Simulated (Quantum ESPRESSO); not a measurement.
**MgH2 (invented, CdI2 type): deformation potentials from strained cells**

What does a small strain do to the gap and valleys of MgH2 (invented, CdI2 type)? The cell was relaxed beforehand at this level; its volume lies 23.4 % under that of the starting entry.

Method: DFT LDA, scalar-relativistic, plane waves, GBRV ultrasoft pseudopotentials, in Quantum ESPRESSO 7.5.

### 1. Starting point

Symmetry: P-3m1, No. 164, trigonal system. The conventional cell has a = 2.967 Å, b = 2.967 Å, c = 4.184 Å, α = 90.00°, β = 90.00°, γ = 120.00°. Nearest to Mg lie 6 H at 1.95 Å. H has 3 Mg at 1.95 Å nearest. Farther neighbours are not listed.

### 2. Ground state

The self-consistent density of the unstrained cell, on which its band runs build.

File scf.in:

```
&CONTROL
  calculation = 'scf'
  prefix      = 'x'
  outdir      = './tmp'
  pseudo_dir  = './pseudo'
  tprnfor     = .true.
  tstress     = .true.
/
&SYSTEM
  ibrav       = 0
  nat         = 3
  ntyp        = 2
  ecutwfc     = 45.0
  ecutrho     = 270.0
  occupations = 'fixed'
  nbnd        = 8
/
&ELECTRONS
  conv_thr         = 1.0d-12
  mixing_beta      = 0.7
  electron_maxstep = 100
/
ATOMIC_SPECIES
 Mg     24.3050  Mg.upf
 H       1.0080  H.upf
CELL_PARAMETERS angstrom
     2.967122932    0.000000000    0.000000000
    -1.483561466    2.569603835    0.000000000
     0.000000000    0.000000000    4.183560042
ATOMIC_POSITIONS crystal
 Mg     0.000000000   0.000000000   0.000000000
 H      0.333333333   0.666666667   0.223590574
 H      0.666666667   0.333333333   0.776409426
K_POINTS automatic
 9 9 4 0 0 0
```

Command:

```
> OMP_NUM_THREADS=1 mpirun -n 4 pw.x -nk 4 -in scf.in > scf.out
```

What it wrote:

```text
Program PWSCF v.7.5

     This program is part of the open-source Quantum ESPRESSO suite
     for quantum simulation of materials; please cite
         "P. Giannozzi et al., J. Phys.:Condens. Matter 21 395502 (2009);
         "P. Giannozzi et al., J. Phys.:Condens. Matter 29 465901 (2017);
         "P. Giannozzi et al., J. Chem. Phys. 152 154105 (2020);
     in publications or presentations arising from this work. More details at

     Message from routine setup:
[...]
Total force =     0.000004     Total SCF correction =     0.000000

     Computing stress (Cartesian axis) and pressure

          total   stress  (Ry/bohr**3)                   (kbar)     P=       -0.20
  -0.00000060   0.00000000   0.00000000           -0.09        0.00        0.00
   0.00000000  -0.00000060   0.00000000            0.00       -0.09        0.00
   0.00000000   0.00000000  -0.00000284            0.00        0.00       -0.42

     Writing all to output data dir ./tmp/x.save/ :
     XML data file, charge density, pseudopotentials, collected wavefunctions

   JOB DONE.
[key lines of the parts left out:]
!    total energy              =    -127.38899108 Ry
convergence has been achieved in   8 iterations
```

It took 2.3 s on 4 MPI ranks of Arm Neoverse V1, shared host; peak memory 0.08 GiB; 8.9 s of CPU time.

A gap read on the k-mesh alone can miss the band edges.

Numbers from this step:

```
free energy                  : -1733.2155 eV
energy per atom              : -577.7385 eV
volume per atom              : 10.63 Å³
pressure                     : -0.02 GPa
gap on the ground-state mesh : 3.653 eV
```

At this level the gap is 3.65 eV on the k-mesh of the self-consistent run, which can miss the band edges.

### 3. Effective masses

The curvature is taken from levels at small steps around each extremum, in 13 directions and at two step lengths.

File bands.in:

```
&CONTROL
  verbosity = 'high'
  calculation = 'bands'
  prefix      = 'x'
  outdir      = './tmp'
  pseudo_dir  = './pseudo'
/
&SYSTEM
  nbnd = 15
  ibrav       = 0
  nat         = 3
  ntyp        = 2
  ecutwfc     = 45.0
  ecutrho     = 270.0
  occupations = 'fixed'
/
&ELECTRONS
  diago_full_acc = .true.
  diago_thr_init = 1.0d-9
  conv_thr         = 1.0d-12
  mixing_beta      = 0.7
  electron_maxstep = 100
/
ATOMIC_SPECIES
 Mg     24.3050  Mg.upf
 H       1.0080  H.upf
CELL_PARAMETERS angstrom
     2.967122932    0.000000000    0.000000000
    -1.483561466    2.569603835    0.000000000
     0.000000000    0.000000000    4.183560042
ATOMIC_POSITIONS crystal
 Mg     0.000000000   0.000000000   0.000000000
 H      0.333333333   0.666666667   0.223590574
 H      0.666666667   0.333333333   0.776409426
K_POINTS crystal
 159
   0.000000000  0.446057312 -0.386753058 1
   0.018889291  0.436612667 -0.386753058 1
   0.000000000  0.462415918 -0.386753058 1
   0.000000000  0.446057312 -0.360119687 1
   0.013356746  0.450946221 -0.386753058 1
   0.013356746  0.427811658 -0.386753058 1
   0.013356746  0.439378939 -0.367920421 1
   0.013356746  0.439378939 -0.405585695 1
      [... 151 more points cut here ...]
```

Command:

```
> OMP_NUM_THREADS=1 mpirun -n 4 pw.x -nk 4 -in bands.in > bands.out
```

What it wrote:

```text
[banner, memory and clock lines left out]
Program PWSCF v.7.5

     Atomic positions and unit cell read from directory:
     ./tmp/x.save/

     Message from routine setup:
     using ibrav=0 with symmetry is DISCOURAGED, use correct ibrav instead

     G-vector sticks info

     bravais-lattice index     =            0
     lattice parameter (alat)  =       5.6070  a.u.
     unit-cell volume          =     215.2506 (a.u.)^3
     number of atoms/cell      =            3
     number of atomic types    =            2
     number of electrons       =        12.00
[...]
-71.7161 -39.1851 -39.1694 -39.1395  -1.0970   0.2925   4.8740   6.3864
    12.8825  13.1965  14.7939  16.3742  17.0333  19.7719  23.0399

          k = 0.0000 0.5151-0.2554 (  1093 PWs)   bands (ev):

   -71.7162 -39.1842 -39.1695 -39.1393  -1.2882   0.3581   4.8626   6.7935
    12.8145  13.1607  14.9506  16.2767  16.5491  19.5841  23.3978

     [... levels at further points cut ...]
          k = 0.2060 0.2981-0.0218 (  1094 PWs)   bands (ev):

   -71.7179 -39.1714 -39.1643 -39.1391  -3.4347   1.3451   7.8407   8.0033
     9.7635  13.1241  15.2998  17.9602  18.7574  19.6697  22.4226

     XML data file, pseudopotentials, collected wavefunctions
```

Elapsed: 5 s, on 4 MPI ranks; peak memory 0.09 GiB; 20 s of CPU time.

This step gave:

* gap: 3.488 eV
* least direct gap at the extrema: 4.523 eV

Principal masses from central differences at 0.008 and 0.03 1/Å; none where several bands meet, where no mass tensor could be fitted or where the gap at the point is too small for a parabola; 0.04 and 0.08 1/Å away from Γ, extrapolated to zero step, since the plane-wave count jumps with k. Band extrema:

```tsv
band	point	k1	k2	k3	valleys in the zone	degeneracy	E - E_VBM (eV)	direct gap there (eV)	m1 (m_e)	m2 (m_e)	m3 (m_e)	DOS mass of one valley (m_e)	conductivity mass (m_e)	non-parabolicity (1/eV)
conduction	(0,0.45,-0.39)	0	0.4461	-0.3868	6	1	3.488	4.523	0.271	0.735	1.06	0.597	0.501	-
conduction	K	0.3333	0.3333	0	2	1	4.089	5.597	0.401	0.401	1.04	0.551	0.505	-
valence	Γ-K 0.55	0.1842	0.1849	0	6	1	0	6.527	0.588	0.868	3.41	1.2	0.954	-
```

The refined gap is 3.488 eV, 165 meV under the value on the ground-state mesh, which misses an extremum.

### 4. Ground state of the strained cell: uniform, +1 %

Uniform scaling of the cell gives the volume potentials and the stiffness against it.

The cell differs from the one that the last finished run ended in (a 2.967 → 2.997 Å, b 2.967 → 2.997 Å, c 4.184 → 4.225 Å).

File relax.in:

```
&CONTROL
  calculation   = 'relax'
  prefix        = 'x'
  outdir        = './tmp'
  pseudo_dir    = './pseudo'
  tprnfor       = .true.
  tstress       = .true.
  forc_conv_thr = 1.5d-04
  etot_conv_thr = 1.0d-06
  nstep         = 40
/
&SYSTEM
  ibrav       = 0
  nat         = 3
  ntyp        = 2
  ecutwfc     = 45.0
  ecutrho     = 270.0
  occupations = 'fixed'
  nbnd        = 8
/
&ELECTRONS
  conv_thr         = 1.0d-10
  mixing_beta      = 0.7
  electron_maxstep = 100
/
&IONS
/
ATOMIC_SPECIES
 Mg     24.3050  Mg.upf
 H       1.0080  H.upf
CELL_PARAMETERS angstrom
     2.996794161    0.000000000    0.000000000
    -1.498397081    2.595299873    0.000000000
     0.000000000    0.000000000    4.225395642
ATOMIC_POSITIONS crystal
 Mg     0.000000000   0.000000000   0.000000000
 H      0.333333333   0.666666667   0.223590574
 H      0.666666667   0.333333333   0.776409426
K_POINTS automatic
 6 6 4 0 0 0
```

Command:

```
> OMP_NUM_THREADS=1 mpirun -n 4 pw.x -nk 4 -in relax.in > relax.out
```

What it wrote:

```text
[banner, memory and clock lines left out]
Program PWSCF v.7.5

     Message from routine setup:
     using ibrav=0 with symmetry is DISCOURAGED, use correct ibrav instead

     G-vector sticks info

     bravais-lattice index     =            0
     lattice parameter (alat)  =       5.6631  a.u.
     unit-cell volume          =     221.7729 (a.u.)^3
     number of atoms/cell      =            3
     number of atomic types    =            2
     number of electrons       =        12.00
[...]
bfgs converged in   8 scf cycles and   7 bfgs steps
     (criteria: energy <  1.0E-06 Ry, force <  1.5E-04 Ry/Bohr)

     End of BFGS Geometry Optimization

     Final energy             =    -127.3887586798 Ry

     File ./tmp/x.bfgs deleted, as requested
Begin final coordinates

ATOMIC_POSITIONS (crystal)
[...]
H                0.3333333330        0.6666666670        0.2191158952
H                0.6666666670        0.3333333330        0.7808841048
End final coordinates

     XML data file, charge density, pseudopotentials, collected wavefunctions
[key lines of the parts left out:]
!    total energy              =    -127.38875868 Ry
convergence has been achieved in   1 iterations
```

Wall time 5.7 s (4 MPI ranks); peak memory 0.15 GiB; 22 s of CPU time.

Relaxation path:

```tsv
step	energy less that of the first step (eV)	largest force (eV/Å)
1	0.0000	0.0728
2	-0.0002	0.0671
3	-0.0004	0.0607
4	-0.0007	0.0512
5	-0.0010	0.0369
6	-0.0013	0.0155
7	-0.0014	0.0000
8	-0.0014	0.0000
```

The atoms that moved most (Å):

```tsv
atom	dx	dy	dz	length
H2	0.000	0.000	-0.019	0.019
H3	0.000	0.000	0.019	0.019
```

The relaxed structure:

```xyz
3
Lattice="2.9968 0.0000 0.0000 -1.4984 2.5953 0.0000 0.0000 0.0000 4.2254" Properties=species:S:1:pos:R:3 pbc="T T T"
Mg    0.0000    0.0000    0.0000
H     0.0000    1.7302    0.9259
H     1.4984    0.8651    3.2995
```

The relaxation ends 0.5 meV an atom lower, with a largest force of 1.5e-5 eV/Å.

### 5. Strained cell: uniform, +1 %

The levels at the band extrema in this cell.

File bands.in:

```
&CONTROL
  verbosity = 'high'
  calculation   = 'bands'
  prefix        = 'x'
  outdir        = './tmp'
  pseudo_dir    = './pseudo'
/
&SYSTEM
  nbnd = 12
  ibrav       = 0
  nat         = 3
  ntyp        = 2
  ecutwfc     = 45.0
  ecutrho     = 270.0
  occupations = 'fixed'
/
&ELECTRONS
  diago_full_acc = .true.
  diago_thr_init = 1.0d-9
  conv_thr         = 1.0d-10
  mixing_beta      = 0.7
  electron_maxstep = 100
/
ATOMIC_SPECIES
 Mg     24.3050  Mg.upf
 H       1.0080  H.upf
CELL_PARAMETERS angstrom
     2.996794161    0.000000000    0.000000000
    -1.498397081    2.595299873    0.000000000
     0.000000000    0.000000000    4.225395642
ATOMIC_POSITIONS crystal
 Mg     0.000000000   0.000000000   0.000000000
 H      0.333333333   0.666666667   0.219115895
 H      0.666666667   0.333333333   0.780884105
K_POINTS crystal
 10
  -0.446057312  0.446057312  0.386753058 1
   0.000000000 -0.446057312  0.386753058 1
  -0.446057312  0.000000000 -0.386753058 1
   0.333333333  0.333333333  0.000000000 1
  -0.369112946  0.184922843  0.000012664 1
  -0.184190103 -0.184922843  0.000012664 1
  -0.369112946  0.184190103 -0.000012664 1
  -0.184190103  0.369112946 -0.000012664 1
  -0.184922843 -0.184190103 -0.000012664 1
   0.184922843 -0.369112946 -0.000012664 1
```

Command:

```
> OMP_NUM_THREADS=1 mpirun -n 4 pw.x -nk 4 -in bands.in > bands.out
```

What it wrote:

```text
[banner, memory and clock lines left out]
Program PWSCF v.7.5

     Atomic positions and unit cell read from directory:
     ./tmp/x.save/

     Message from routine setup:
     using ibrav=0 with symmetry is DISCOURAGED, use correct ibrav instead

     G-vector sticks info

     bravais-lattice index     =            0
     lattice parameter (alat)  =       5.6631  a.u.
     unit-cell volume          =     221.7729 (a.u.)^3
     number of atoms/cell      =            3
     number of atomic types    =            2
     number of electrons       =        12.00
[...]
12.5301  12.7787  14.4373  16.0381

          k =-0.4461-0.2575-0.2743 (  1136 PWs)   bands (ev):

   -71.9597 -39.4214 -39.4146 -39.3811  -1.4284   0.1613   4.6516   6.4161
    12.5301  12.7787  14.4373  16.0381

          k = 0.3333 0.5774 0.0000 (  1140 PWs)   bands (ev):

   -71.9589 -39.4131 -39.4064 -39.4064  -0.3281  -0.3281   5.1721   8.7321
     8.7321  11.4563  13.2808  13.2808

     [... levels at further points cut ...]
          k = 0.1849-0.3194-0.0000 (  1132 PWs)   bands (ev):

   -71.9611 -39.4162 -39.4040 -39.3816  -3.4873   1.1700   7.6238   7.6377
     9.3406  12.7449  14.6440  17.7049

     XML data file, pseudopotentials, collected wavefunctions
```

Elapsed: 1.1 s, on 4 MPI ranks; peak memory 0.15 GiB.

From the highest filled level of the list; bands 1 to 6 are filled. Levels at the listed points:

```tsv
k1	k2	k3	band 4 (eV)	band 5 (eV)	band 6 (eV)	band 7 (eV)	band 8 (eV)	band 9 (eV)
-0.4461	0.4461	0.3868	-40.55	-2.598	-1.009	3.482	5.246	11.36
0	-0.4461	0.3868	-40.55	-2.598	-1.009	3.482	5.246	11.36
-0.4461	0	-0.3868	-40.55	-2.598	-1.009	3.482	5.246	11.36
0.3333	0.3333	0	-40.58	-1.498	-1.498	4.002	7.562	7.562
-0.3691	0.1849	0	-40.55	-4.657	0	6.454	6.468	8.171
-0.1842	-0.1849	0	-40.55	-4.657	0	6.454	6.468	8.171
-0.3691	0.1842	0	-40.55	-4.657	0	6.454	6.468	8.171
-0.1842	0.3691	0	-40.55	-4.657	0	6.454	6.468	8.171
-0.1849	-0.1842	0	-40.55	-4.657	0	6.454	6.468	8.171
0.1849	-0.3691	0	-40.55	-4.657	0	6.454	6.468	8.171
```

### 6. Ground state of the strained cell: uniform, -1 %

The same strain reversed: the difference of the two runs gives the linear term.

The cell differs from the one that the last finished run ended in (a 2.997 → 2.937 Å, b 2.997 → 2.937 Å, c 4.225 → 4.142 Å).

Edit relax.in of step 4 so:

```diff
@@ -31,5 +31,5 @@
 CELL_PARAMETERS angstrom
-     2.996794161    0.000000000    0.000000000
-    -1.498397081    2.595299873    0.000000000
-     0.000000000    0.000000000    4.225395642
+     2.937451703    0.000000000    0.000000000
+    -1.468725851    2.543907797    0.000000000
+     0.000000000    0.000000000    4.141724442
 ATOMIC_POSITIONS crystal
```

Command:

```
> OMP_NUM_THREADS=1 mpirun -n 4 pw.x -nk 4 -in relax.in > relax.out
```

What it wrote:

```text
[banner, memory and clock lines left out]
Program PWSCF v.7.5

     Message from routine setup:
     using ibrav=0 with symmetry is DISCOURAGED, use correct ibrav instead

     G-vector sticks info

     bravais-lattice index     =            0
     lattice parameter (alat)  =       5.5510  a.u.
     unit-cell volume          =     208.8574 (a.u.)^3
     number of atoms/cell      =            3
     number of atomic types    =            2
     number of electrons       =        12.00
[...]
bfgs converged in   8 scf cycles and   7 bfgs steps
     (criteria: energy <  1.0E-06 Ry, force <  1.5E-04 Ry/Bohr)

     End of BFGS Geometry Optimization

     Final energy             =    -127.3886995916 Ry

     File ./tmp/x.bfgs deleted, as requested
Begin final coordinates

ATOMIC_POSITIONS (crystal)
[...]
H                0.3333333330        0.6666666670        0.2280731290
H                0.6666666670        0.3333333330        0.7719268710
End final coordinates

     XML data file, charge density, pseudopotentials, collected wavefunctions
[key lines of the parts left out:]
!    total energy              =    -127.38869959 Ry
convergence has been achieved in   1 iterations
```

Elapsed: 5.8 s, on 4 MPI ranks; peak memory 0.15 GiB.

Step by step:

```tsv
step	energy less that of the first step (eV)	largest force (eV/Å)
1	0.0000	0.0768
2	-0.0002	0.0702
3	-0.0005	0.0630
4	-0.0008	0.0522
5	-0.0011	0.0361
6	-0.0014	0.0118
7	-0.0014	0.0000
8	-0.0014	0.0000
```

The atoms that moved most (Å):

```tsv
atom	dx	dy	dz	length
H3	0.000	0.000	-0.019	0.019
H2	0.000	0.000	0.019	0.019
```

Final coordinates:

```cif
data_structure
_symmetry_space_group_name_H-M 'P 1'
_symmetry_Int_Tables_number 1
_cell_length_a 2.9375
_cell_length_b 2.9375
_cell_length_c 4.1417
_cell_angle_alpha 90.000
_cell_angle_beta 90.000
_cell_angle_gamma 120.000
_cell_volume 30.95
loop_
_atom_site_label
_atom_site_type_symbol
_atom_site_fract_x
_atom_site_fract_y
_atom_site_fract_z
_atom_site_occupancy
Mg1 Mg 0.00000 0.00000 0.00000 1
H2 H 0.33333 0.66667 0.22807 1
H3 H 0.66667 0.33333 0.77193 1
```

First to last step the energy falls by 0.001 eV; the largest move, 0.019 Å, is that of H3 and 1 other atom alike.

### 7. Strained cell: uniform, -1 %

Edit bands.in of step 5 so:

```diff
@@ -27,9 +27,9 @@
 CELL_PARAMETERS angstrom
-     2.996794161    0.000000000    0.000000000
-    -1.498397081    2.595299873    0.000000000
-     0.000000000    0.000000000    4.225395642
+     2.937451703    0.000000000    0.000000000
+    -1.468725851    2.543907797    0.000000000
+     0.000000000    0.000000000    4.141724442
 ATOMIC_POSITIONS crystal
  Mg     0.000000000   0.000000000   0.000000000
- H      0.333333333   0.666666667   0.219115895
- H      0.666666667   0.333333333   0.780884105
+ H      0.333333333   0.666666667   0.228073129
+ H      0.666666667   0.333333333   0.771926871
 K_POINTS crystal
```

Command:

```
> OMP_NUM_THREADS=1 mpirun -n 4 pw.x -nk 4 -in bands.in > bands.out
```

What it wrote:

```text
[banner, memory and clock lines left out]
Program PWSCF v.7.5

     Atomic positions and unit cell read from directory:
     ./tmp/x.save/

     Message from routine setup:
     using ibrav=0 with symmetry is DISCOURAGED, use correct ibrav instead

     G-vector sticks info

     bravais-lattice index     =            0
     lattice parameter (alat)  =       5.5510  a.u.
     unit-cell volume          =     208.8574 (a.u.)^3
     number of atoms/cell      =            3
     number of atomic types    =            2
     number of electrons       =        12.00
[...]
13.3915  13.6823  15.1635  16.7847

          k =-0.4461-0.2575-0.2743 (  1060 PWs)   bands (ev):

   -71.4662 -38.9410 -38.9180 -38.8909  -1.0412   0.5067   5.0641   6.8330
    13.3915  13.6823  15.1635  16.7847

          k = 0.3333 0.5774 0.0000 (  1068 PWs)   bands (ev):

   -71.4652 -38.9224 -38.9224 -38.9161   0.0508   0.0508   5.7452   9.2339
     9.2339  12.2483  13.8912  13.8912

     [... levels at further points cut ...]
          k = 0.1849-0.3194-0.0000 (  1068 PWs)   bands (ev):

   -71.4680 -38.9200 -38.9196 -38.8916  -3.2462   1.5726   8.1707   8.2146
     9.9034  13.4914  15.5215  18.4649

     XML data file, pseudopotentials, collected wavefunctions
```

The job ended after 1.1 s (4 MPI ranks; peak memory 0.15 GiB).

From the highest filled level of the list; bands 1 to 6 are filled. Levels at the listed points:

```tsv
k1	k2	k3	band 4 (eV)	band 5 (eV)	band 6 (eV)	band 7 (eV)	band 8 (eV)	band 9 (eV)
-0.4461	0.4461	0.3868	-40.46	-2.614	-1.066	3.491	5.26	11.82
0	-0.4461	0.3868	-40.46	-2.614	-1.066	3.491	5.26	11.82
-0.4461	0	-0.3868	-40.46	-2.614	-1.066	3.491	5.26	11.82
0.3333	0.3333	0	-40.49	-1.522	-1.522	4.173	7.661	7.661
-0.3691	0.1849	0	-40.46	-4.819	0	6.598	6.642	8.331
-0.1842	-0.1849	0	-40.46	-4.819	0	6.598	6.642	8.331
-0.3691	0.1842	0	-40.46	-4.819	0	6.598	6.642	8.331
-0.1842	0.3691	0	-40.46	-4.819	0	6.598	6.642	8.331
-0.1849	-0.1842	0	-40.46	-4.819	0	6.598	6.642	8.331
0.1849	-0.3691	0	-40.46	-4.819	0	6.598	6.642	8.331
```

[end of part 1 of 3]

[Launcher and loader lines and one remark on files are left out of these logs.]

[Logs are printed without paths, hosts, clocks, repeated set-up lines and the standing remarks that a program may print on its own settings, such as how far it seeks lower states.]

[Hosts, paths, dates, database ids (printed as entryN), source tags and the programs' standing remarks are cut or masked in the printed files.]
